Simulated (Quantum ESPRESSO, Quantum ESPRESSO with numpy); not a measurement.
Computed results, one entry a study.

```cif
data_alga3p4
_symmetry_space_group_name_H-M 'P-43m'
_symmetry_Int_Tables_number 215
_cell_length_a 5.4401
_cell_length_b 5.4401
_cell_length_c 5.4401
_cell_angle_alpha 90.000
_cell_angle_beta 90.000
_cell_angle_gamma 90.000
_cell_volume 160.99
loop_
_atom_site_label
_atom_site_type_symbol
_atom_site_symmetry_multiplicity
_atom_site_Wyckoff_symbol
_atom_site_fract_x
_atom_site_fract_y
_atom_site_fract_z
_atom_site_occupancy
Ga1 Ga 3 d 0.00000 0.00000 0.50000 1
Al1 Al 1 b 0.50000 0.50000 0.50000 1
P1 P 4 e 0.24987 0.24987 0.75013 1
_calc_subject 'AlGa3P4 (ordered alloy, x = 0.75, cubic ordering, run in its primitive cell, cell built by hand): band edges, effective masses and transport'
_calc_method 'DFT PBEsol, scalar-relativistic, plane waves, GBRV ultrasoft pseudopotentials'
_calc_program 'Quantum ESPRESSO 7.5 and Quantum ESPRESSO with numpy post-processing'
_calc_settings_of_one_run 'cutoff 45 Ry, 4×4×4 k-mesh, fixed occupations, SCF threshold 1.00e-11 Ry'
_calc_cost '8 runs, 7.5 min in all on 4 MPI ranks of Intel Xeon 6975P-C (Granite Rapids), shared host (the runs of this entry)'
_calc_notes 'The structure was built from a prototype and need not be the compound’s stable phase. The valence top is 3-fold degenerate, so holes have several branches whose masses depend on direction. Spin–orbit coupling, left out here, would split a branch off, which lowers the hole density of states and the p-type Seebeck coefficient. Semilocal functionals usually give gaps that are too small, and light masses that are too light along with them. Spin–orbit coupling is left out, which can shift and split bands of the heavier elements.'
_calc_gap '1.470 eV, indirect'
_calc_valence_band_maximum 'Γ'
_calc_conduction_band_minimum 'Γ–X at 0.22'
_calc_electron_masses_m '0.237, 0.237, 0.872'
_calc_electron_valleys '6'
_calc_hole_masses_along_100_from_the_top_branch_down_m '0.42, 0.42, 0.132'
_calc_hole_masses_along_111_from_the_top_branch_down_m '1.03, 1.03, 0.096'
_calc_seebeck_coefficient_at_300_k_n_type_1e19_cm_minus3_x_y_z '-301, -301, -301 µV/K'
_calc_seebeck_coefficient_at_300_k_p_type_1e19_cm_minus3_x_y_z '363, 363, 363 µV/K'
```

[Launcher and loader lines and one remark on files are left out of these logs.]

[Logs are printed without paths, hosts, clocks, repeated set-up lines and the standing remarks that a program may print on its own settings, such as how far it seeks lower states.]

[Hosts, paths, dates, database ids (printed as entryN), source tags and the programs' standing remarks are cut or masked in the printed files.]
